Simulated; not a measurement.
**What do other settings change for C(111) slab, H on the bottom face (272 atoms)?**

The cell holds 272 atoms: 256 C and 16 H. Cell: a = 10.089 Å, b = 10.089 Å, c = 26.021 Å, α = 90.0°, β = 90.0°, γ = 120.0°. It derives from C (diamond-structure). Diamond-structure C (a = 3.567 Å), (111) slab of 16 atomic planes, 4 x 4 surface cells, H on the broken bonds of the bottom face, 10 Å of vacuum; displaced by a Gaussian of 0.02 Å. Regions: slab, 256 atoms (256 C); hydrogen, 16 atoms (16 H). Vacuum lies along c.

Geometry: as built.

Reference run: Kohn-Sham DFT, PBE+D4, PAW (set soft_2), plane waves, cutoff 420 eV, k-mesh 2×2×1, fermi-dirac smearing of 0.05 eV.

- r.m.s. force component: 1.304 eV/Å
- spacing of highest filled and lowest empty level: 0.0062 eV
- SCF cycles: 26
- time: 9.7 min on 8 threads of Arm Neoverse V1, shared host

Q: Estimate how much each variant changes the results, and its time and memory.
- functional r2SCAN+D4 (500 eV)
- cutoff 250 eV
- support functions medium
- Γ point alone

Each row is set against the plane-wave reference (Kohn-Sham DFT, PBE+D4, PAW (set soft_2), plane waves; r.m.s. force component 1.30 eV/Å). Energies are set beside the reference only for runs with its functional, potentials and electron count. Times are for 8 threads of Arm Neoverse V1, shared host. The reference's time includes the DOS and grids, which some other runs skip.

```
                          run  Δ force, r.m.s. (meV/Å)  share of r.m.s. force (%)  Δ energy (meV/atom)  cycles     time  host memory (GiB)
                    reference                        -                          -                    -      26  9.7 min                 12
functional r2SCAN+D4 (500 eV)                     68.2                       5.23                    -      25   19 min                 14
                cutoff 250 eV                      129                       9.92                  394      27  5.7 min                9.8
     support functions medium                     1.78                      0.136                -3.92      26  6.8 min                5.8
                Γ point alone                     40.6                       3.11                 32.2      31    2 min                4.3
```

The change to functional r2SCAN+D4 (500 eV) moves the forces by 68 meV/Å r.m.s. (5.2 %). Among numerical settings the force difference runs from 1.8 meV/Å (support functions medium) to 129 meV/Å (cutoff 250 eV). Differences between support functions and plane waves include what basis error the plane-wave run still has. The slab bears a dipole and has periodic images along its normal, so a spurious field crosses the vacuum. The main run has no spin polarisation, so any moments at edges, vacancies or dangling bonds can't form in it.

[Logs are printed without paths, hosts, clocks, repeated set-up lines and the standing remarks that a program may print on its own settings, such as how far it seeks lower states.]

[Hosts, paths, dates, database ids (printed as entryN), source tags and the programs' standing remarks are cut or masked in the printed files.]
